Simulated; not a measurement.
**How fast states decay through CdClF**

Wanted: the relaxed cell of CdClF, its band edges and its decay constants. It is built by putting F for part of the Cl in the CdCl2 structure of space group R-3m, with the volume rescaled by atomic radii. The parent structure comes from the Materials Project.

Main program and level: unnamed code; r2SCAN DFT, plane waves, PAW files, in the first sound run; inputs show where later runs differ.

This is a report of a sequence of runs, with most program output left out.

The structure was built from a prototype and need not be the compound's stable phase.

## Step 1: The starting structure

Symmetry: R3m, No. 160, trigonal system. Conventional cell: a = 3.600 Å, b = 3.600 Å, c = 17.097 Å, α = 90.00°, β = 90.00°, γ = 120.00°. Cd has 3 F at 2.48 Å and 3 Cl at 2.48 Å nearest. Nearest to F lie 3 Cd at 2.48 Å. Nearest to Cl lie 3 Cd at 2.48 Å. It derives from CdCl2. F for part of the Cl in the CdCl2 structure of space group R-3m. Farther neighbours and most contacts between anions are not listed.

## Step 2: Relaxing the new crystal

The substituted atoms don't fit the parent's cell, so cell and atoms relax together. A small smearing keeps the run stable in case the gap closes on the way.

The input, input.yaml:

```yaml
crystal:
  lattice:
    - [1.8001114892, 1.0392948529, 5.6989522713]
    - [-1.8001114892, 1.0392948529, 5.6989522713]
    - [0.0, -2.0785897057, 5.6989522713]
  atoms:
    - { symbol: Cd, position: [0.0, 0.0, 0.0] }
    - { symbol: F, position: [0.74537343, 0.74537343, 0.74537343] }
    - { symbol: Cl, position: [0.25462657, 0.25462657, 0.25462657] }
kpoints:
  mp_grid: { grid: [8, 8, 8] }
scf:
  occupations: { method: gaussian, width: 0.03 }
hamiltonian:
  xc: r2scan
output:
  forces: true
  stress: true
relax:
  f_tol: 0.02
  max_steps: 60
  cell: {}
```

Command:

```sh
$ dft run input.yaml --threads 2 --pin off --max-ram 4096MiB --backend cpu --events-out ev --progress --plain --runs-dir out
```

Run time: 91 s. Hardware: 2 threads of Arm Neoverse V2, shared host; peak memory 0.56 GiB; 3 min of CPU time.

Step by step:

```
step  energy less that of the first step (eV)  largest force component (eV/Å)  pressure (GPa)  volume (Å³)
   1                                   0.0000                          2.4175            0.59        63.97
   2                                  -0.4179                          0.6330            1.14        64.08
   3                                  -0.4517                          0.1213           -0.55        63.57
   4                                  -0.4671                          0.0298           -0.41        62.21
   5                                  -0.4940                          0.0541           -0.23        59.59
   6                                  -0.5183                          0.1443            0.31        56.83
   7                                  -0.5334                          0.1950            0.98        54.57
   8                                  -0.5408                          0.1389            0.53        54.74
   9                                  -0.5446                          0.0167           -0.11        55.20
  10                                  -0.5447                          0.0046            0.05        55.07
  11                                  -0.5447                          0.0003            0.01        55.10
 12*                                  -0.5429                          0.0005            0.00        55.10
```

Relaxation steps marked * repeat the geometry before them on a plane-wave basis chosen anew for their cell, so energy and pressure can jump there.

Forces are held to the 6 operations that the run works with; a distortion that breaks them can't arise in this run.

```csv
cell as run,before,after,change
a (Å),6.066,4.945,-18.5 %
b (Å),6.066,4.945,-18.5 %
c (Å),6.066,4.945,-18.5 %
α (°),34.52,45.04,+30.5 %
β (°),34.52,45.04,+30.5 %
γ (°),34.52,45.04,+30.5 %
volume (Å³/atom),21.32,18.37,-13.9 %
```

The atoms that moved most (Å, as changes of fractional coordinates times the final cell):

```
atom     dx     dy      dz  length
 Cd1  0.000  0.000   0.317   0.317
 Cl3  0.000  0.000  -0.201   0.201
  F2  0.000  0.000  -0.115   0.115
```

Final coordinates:

```xyz
3
Lattice="1.8939 1.0935 4.4347 -1.8939 1.0935 4.4347 0.0000 -2.1869 4.4347" Properties=species:S:1:pos:R:3 pbc="T T T"
Cd    0.0000    0.0000    0.3169
F     0.0000    0.0000    9.8011
Cl    0.0000    0.0000    3.1861
```

Numbers from this step:

```
free energy  : -10164.1679 eV
Fermi energy : 6.502 eV
pressure     : 0.002747 GPa
```

The largest force component on a free atom ends at 4.5e-4 eV/Å.

## Step 3: The bulk crystal and its band edges

The energy window and the wavevectors of the next steps follow from the band edges, so these are searched first, off the mesh as well.

The input, input.yaml:

```yaml
crystal:
  lattice:
    - [1.8939164472, 1.0934531706, 4.4346762537]
    - [-1.8939164472, 1.0934531706, 4.4346762537]
    - [0.0, -2.1869063412, 4.4346762537]
  atoms:
    - { symbol: Cd, position: [0.023816711, 0.023816711, 0.023816711] }
    - { symbol: F, position: [0.7366982622, 0.7366982622, 0.7366982622] }
    - { symbol: Cl, position: [0.2394850268, 0.2394850268, 0.2394850268] }
kpoints:
  mp_grid: { grid: [8, 8, 8] }
  band_path: { path: [VBM, CBM], npoints: 30 }
scf:
  occupations: { method: fixed }
hamiltonian:
  xc: r2scan
output:
  eigenvalues: true
  write_potential: true
  write_density: true
  volumetric_format: npy
```

Elapsed: 14 s, on 2 threads; peak memory 0.58 GiB; 27 s of CPU time.

Numbers from this step:

```
Fermi energy        : 4.894 eV
gap on the k-mesh   : 3.215 eV
gap on path         : 3.215 eV, by band count; negative where bands overlap
direct gap on path  : 3.215 eV
edge places on path : 0, 0 1/A along the path
```

Levels at VBM (eV): -6.55, -6.55, -6.18, -5.80, -5.80, -2.55, -1.61, -1.61, -0.54, 0.00, 0.00, 3.21.

The searched edges give 3.22 eV, as on the mesh.

## Step 4: Decaying states in the gap, plane (101)

This step: r2SCAN DFT, plane waves, PAW files; complex bands by layer matching along the plane's normal.

The same crystal is laid in a cell whose first two vectors span the (101) plane (indices of the standard conventional cell, whose axes can be ordered otherwise than in the bulk input). At fixed energy and wavevector in the plane the solver finds all kz, real and complex. A few wavevectors are listed, (0, 0) and (0.5, 0) in units of the plane's reciprocal vectors; the slowest state needn't be among them.

The input, input.yaml:

```yaml
crystal:
  lattice:
    - [4.944584191, 0.0, 0.0]
    - [1.450847784, 3.498959666, 0.0]
    - [1.450847784, 1.448681954, 3.184970854]
  atoms:
    - { symbol: Cd, position: [0.071450133, 0.976183289, 0.976183289] }
    - { symbol: F, position: [0.2100947866, 0.2633017378, 0.2633017378] }
    - { symbol: Cl, position: [0.7184550804, 0.7605149732, 0.7605149732] }
kpoints:
  mp_grid: { grid: [8, 8, 8] }
scf:
  occupations: { method: fixed }
hamiltonian:
  xc: r2scan
output:
  eigenvalues: true
  transmission:
    leads: [[0, 0]]
    kpoints: [[0.0, 0.0], [0.5, 0.0]]
    e_range: [-1.0, 4.22]
    de: 0.13
```

Run time: 17 s. Hardware: 2 threads; peak memory 0.57 GiB; 33 s of CPU time.

This step gave:

```yaml
level_to_which_the_leads_are_filled: 1.608 eV from the Fermi level
decay_constant_at_the_filling_level_zone_centre: 0.3052 Å⁻¹
decay_constant_at_the_filling_level_slowest_listed_point: 0.3052 Å⁻¹
```

K parallel (0, 0); values up to 1.5 1/Å, a degenerate pair printed once or twice; energies at which all values exceed this have no row. Im kz of the slowest decaying states against energy, zero at the highest filled level on the SCF mesh:

| energy (eV) | decay 1 (Å⁻¹) | decay 2 (Å⁻¹) | decay 3 (Å⁻¹) | decay 4 (Å⁻¹) |
| --- | --- | --- | --- | --- |
| -1.00 | 0.291 | 0.592 | 0.837 | 0.888 |
| -0.74 | 0.328 | 0.727 | 0.838 | 0.882 |
| -0.61 | 0.336 | 0.800 | 0.839 | 0.846 |
| -0.35 | 0.366 | 0.471 | 0.843 | 0.857 |
| -0.22 | 0.437 | 0.841 | 0.845 | 1.07 |
| 0.04 | 0.0783 | 0.214 | 0.477 | 0.665 |
| 0.30 | 0.199 | 0.477 | 0.489 | 0.775 |
| 0.43 | 0.230 | 0.483 | 0.549 | 0.800 |
| 0.69 | 0.270 | 0.498 | 0.628 | 0.842 |
| 0.82 | 0.284 | 0.505 | 0.657 | 0.860 |
| 1.08 | 0.300 | 0.519 | 0.701 | 0.864 |
| 1.34 | 0.307 | 0.533 | 0.735 | 0.866 |
| 1.47 | 0.307 | 0.539 | 0.749 | 0.866 |
| 1.73 | 0.301 | 0.550 | 0.773 | 0.867 |
| 1.86 | 0.296 | 0.555 | 0.783 | 0.867 |
| 2.12 | 0.279 | 0.563 | 0.799 | 0.866 |
| 2.38 | 0.255 | 0.570 | 0.813 | 0.865 |
| 2.51 | 0.238 | 0.572 | 0.818 | 0.864 |
| 2.77 | 0.197 | 0.576 | 0.827 | 0.860 |
| 2.90 | 0.168 | 0.577 | 0.831 | 0.858 |
| 3.16 | 0.0724 | 0.578 | 0.836 | 0.854 |
| 3.42 | 0.577 | 0.840 | 0.847 | 1.08 |
| 3.55 | 0.576 | 0.841 | 0.844 | 1.09 |
| 3.81 | 0.572 | 0.835 | 0.841 | 1.10 |
| 3.94 | 0.570 | 0.830 | 0.841 | 1.11 |
| 4.20 | 0.564 | 0.818 | 0.840 | 1.13 |

K parallel (0.5, 0); values up to 1.5 1/Å, a degenerate pair printed once or twice; energies at which all values exceed this have no row. Table of Im kz of the slowest decaying states by energy, zero at the highest filled level on the SCF mesh:

```
energy (eV)  decay 1 (Å⁻¹)  decay 2 (Å⁻¹)  decay 3 (Å⁻¹)  decay 4 (Å⁻¹)
      -1.00          0.309          0.509          0.561          0.631
      -0.74         0.0835          0.560          0.702          0.711
      -0.48          0.600          0.749          0.773           1.13
      -0.22          0.140          0.632          0.640          0.841
       0.04          0.190          0.272          0.484          0.659
       0.30          0.322          0.347          0.617          0.683
       0.56          0.390          0.401          0.674          0.703
       0.82          0.433          0.442          0.712          0.719
       1.08          0.464          0.474          0.733          0.741
       1.34          0.486          0.500          0.743          0.764
       1.60          0.502          0.520          0.751          0.784
       1.86          0.514          0.536          0.756          0.800
       2.12          0.522          0.547          0.758          0.813
       2.38          0.528          0.555          0.758          0.824
       2.64          0.531          0.560          0.755          0.833
       2.90          0.532          0.560          0.750          0.841
       3.16          0.531          0.558          0.742          0.847
       3.42          0.528          0.552          0.732          0.851
       3.68          0.524          0.543          0.718          0.854
       3.94          0.517          0.530          0.702          0.855
       4.20          0.509          0.513          0.682          0.856
```

At the listed wavevectors the last open channel is at -0.09 eV and the next at +3.29 eV on the grid. At +1.60 eV, the grid energy nearest the filling level (the middle of the gap on the SCF mesh), the slowest state at the listed wavevectors decays with κ = 0.305 Å⁻¹, its amplitude falling by e over 3.3 Å. Through 1 nm of this crystal that state's transmission falls by exp(−2 × 0.305 Å⁻¹ × 10 Å) = 0.0022.

## Step 5: Decay over the two-dimensional zone

The listed points could miss the slowest state, so one energy near mid-gap is solved on a mesh of 6×12.

input.yaml, as its differences from that of step 4:

```diff
@@ -17,6 +17,2 @@
   eigenvalues: true
-  transmission:
-    leads: [[0, 0]]
-    kpoints: [[0.0, 0.0], [0.5, 0.0]]
-    e_range: [-1.0, 4.22]
-    de: 0.13
+  transmission: { leads: [[0, 0]], kmesh: [6, 12], e_range: [1.61, 1.62], de: 0.05 }
```

Wall time 27 s (2 threads); peak memory 0.6 GiB.

This step gave:

| Property | Result |
| --- | --- |
| least decay constant on the mesh | 0.305 Å⁻¹ |

Slowest decay constant (1/Å; 0 where a channel is open) over k1 and k2. At 1.6100 eV from the Fermi level.

Values, 12 rows by 6 columns:
```
0.486 0.518 0.502 0.480 0.503 0.488
0.508 0.547 0.508 0.487 0.520 0.487
0.541 0.565 0.515 0.497 0.517 0.497
0.579 0.579 0.518 0.487 0.487 0.518
0.538 0.530 0.445 0.354 0.396 0.491
0.502 0.469 0.385 0.305 0.385 0.469
0.538 0.491 0.396 0.354 0.445 0.530
0.579 0.518 0.487 0.487 0.518 0.579
0.541 0.497 0.517 0.497 0.515 0.565
0.508 0.487 0.520 0.487 0.508 0.547
0.486 0.488 0.503 0.480 0.502 0.518
0.478 0.498 0.498 0.478 0.498 0.498
```
Columns: k1 (b1) from -0.5 to 0.333; rows upwards: k2 (b2) from -0.5 to 0.417.

The least value on the mesh is 0.305 Å⁻¹ at +1.61 eV. At that energy the listed points give about 0.305 Å⁻¹ by interpolation, so the mesh holds no clearly slower state.

## Step 6: Complex bands, plane (001)

The same for the (001) plane, at (0, 0) and (0.5, 0), to see how the decay depends on direction.

The input, input.yaml:

```yaml
crystal:
  lattice:
    - [3.787832894, 0.0, 0.0]
    - [1.893916447, 3.280359512, 0.0]
    - [1.893916447, -1.093453171, 4.434676254]
  atoms:
    - { symbol: Cd, position: [0.047633422, 0.976183289, 0.928549867] }
    - { symbol: F, position: [0.4733965244, 0.2633017378, 0.7899052134] }
    - { symbol: Cl, position: [0.4789700536, 0.7605149732, 0.2815449196] }
kpoints:
  mp_grid: { grid: [8, 8, 8] }
scf:
  occupations: { method: fixed }
hamiltonian:
  xc: r2scan
output:
  eigenvalues: true
  transmission:
    leads: [[0, 0]]
    kpoints: [[0.0, 0.0], [0.5, 0.0]]
    e_range: [-1.0, 4.22]
    de: 0.09
```

The job ended after 12 s (2 threads; peak memory 0.52 GiB).

Numbers from this step:

```
decay constant at the filling level, zone centre          : 0.2616 Å⁻¹
decay constant at the filling level, slowest listed point : 0.2617 Å⁻¹
```

K parallel (0, 0); values up to 1.5 1/Å, a degenerate pair printed once or twice; energies at which all values exceed this have no row. The Im kz of the slowest decaying states by energy, zero at the highest filled level on the SCF mesh:

```
energy (eV)  decay 1 (Å⁻¹)  decay 2 (Å⁻¹)  decay 3 (Å⁻¹)  decay 4 (Å⁻¹)
    -1.0000          0.776          0.823           1.35           1.47
    -0.7300          0.805           1.16           1.46              -
    -0.4600         0.0867          0.828           1.02           1.45
    -0.2800          0.152          0.704          0.841           1.45
    -0.0100          0.203          0.857           1.44           1.48
     0.2600          0.234          0.582          0.871           1.43
     0.5300          0.253          0.691          0.881           1.43
     0.7100          0.261          0.734          0.887           1.42
     0.9800          0.268          0.778          0.894           1.41
     1.2500          0.269          0.809          0.899           1.41
     1.5200          0.264          0.833          0.902           1.40
     1.7900          0.255          0.851          0.904           1.39
     1.9700          0.246          0.860          0.905           1.39
     2.2400          0.227          0.872          0.904           1.38
     2.5100          0.200          0.881          0.902           1.37
     2.7800          0.163          0.887          0.900           1.36
     2.9600          0.128          0.890          0.897           1.35
     3.2300          0.893          0.893           1.34           1.36
     3.5000          0.887          0.894           1.33           1.35
     3.7700          0.880          0.894           1.32           1.35
     4.0400          0.873          0.892           1.31           1.34
```

K parallel (0.5, 0); values up to 1.5 1/Å, a degenerate pair printed once or twice; energies at which all values exceed this have no row. Im kz of the slowest decaying states against energy, zero at the highest filled level on the SCF mesh:

```csv
energy (eV),decay 1 (Å⁻¹),decay 2 (Å⁻¹),decay 3 (Å⁻¹),decay 4 (Å⁻¹)
-1.00,0.544,1.23,-,-
-0.73,0.180,0.506,1.25,1.50
-0.46,0.306,0.404,1.26,1.47
-0.19,0.184,0.395,1.28,1.44
-0.01,0.282,0.301,0.450,1.28
0.08,0.314,0.431,0.477,1.29
0.26,0.360,0.531,0.586,1.29
0.53,0.407,0.610,0.734,1.29
0.80,0.439,0.687,0.841,1.29
1.07,0.462,0.765,0.927,1.28
1.34,0.478,0.851,0.998,1.26
1.61,0.490,0.953,1.06,1.24
1.88,0.498,1.07,1.11,1.20
2.15,0.503,1.13,1.13,1.15
2.42,0.504,1.05,1.14,1.19
2.69,0.502,0.962,1.13,1.17
2.96,0.498,0.889,1.12,1.15
3.14,0.494,0.848,1.11,1.14
3.41,0.485,0.794,1.09,1.13
3.68,0.473,0.746,1.06,1.11
3.95,0.458,0.701,1.04,1.10
4.22,0.440,0.657,1.02,1.08
```

At the listed wavevectors the last open channel is at -0.01 eV and the next at +3.23 eV on the grid. At +1.61 eV, the grid energy nearest the filling level (the middle of the gap on the SCF mesh), the slowest state at the listed wavevectors decays with κ = 0.262 Å⁻¹, its amplitude falling by e over 3.8 Å; the first such run, plane (101), gave 0.305 Å⁻¹.

## Step 7: Band edges at another level, cutoff 420 eV

This step: PBEsol DFT, plane waves, PAW files.

The edges again with PBEsol, at the same atoms. Against that run the cutoff is 420 eV against 500.

The input, input.yaml:

```yaml
crystal:
  lattice:
    - [1.8939164472, 1.0934531706, 4.4346762537]
    - [-1.8939164472, 1.0934531706, 4.4346762537]
    - [0.0, -2.1869063412, 4.4346762537]
  atoms:
    - { symbol: Cd, position: [0.023816711, 0.023816711, 0.023816711] }
    - { symbol: F, position: [0.7366982622, 0.7366982622, 0.7366982622] }
    - { symbol: Cl, position: [0.2394850268, 0.2394850268, 0.2394850268] }
kpoints:
  mp_grid: { grid: [8, 8, 8] }
  band_path: { path: [VBM, CBM], npoints: 30 }
scf:
  occupations: { method: fixed }
hamiltonian:
  xc: pbesol
output:
  eigenvalues: true
```

It took 6.2 s on 2 threads; peak memory 0.37 GiB; 12 s of CPU time.

Numbers from this step:

```
free energy        : -10047.2196 eV
Fermi energy       : 5.220 eV
gap on the k-mesh  : 2.418 eV
gap on path        : 2.418 eV, by band count; negative where bands overlap
direct gap on path : 2.418 eV
```

Levels at VBM (eV): -6.41, -6.41, -6.04, -5.63, -5.63, -2.51, -1.56, -1.56, -0.50, 0.00, 0.00, 2.42, 7.34.

The searched edges give 2.42 eV, as on the mesh.

For the gap on path, step 3 gave 3.22 eV; this run, with PBEsol and cutoff 420 eV, gives 2.42 eV.

(Continued in part 2 of 2.)

[Logs are printed without paths, hosts, clocks, repeated set-up lines and the standing remarks that a program may print on its own settings, such as how far it seeks lower states.]

[Hosts, paths, dates, database ids (printed as entryN), source tags and the programs' standing remarks are cut or masked in the printed files.]
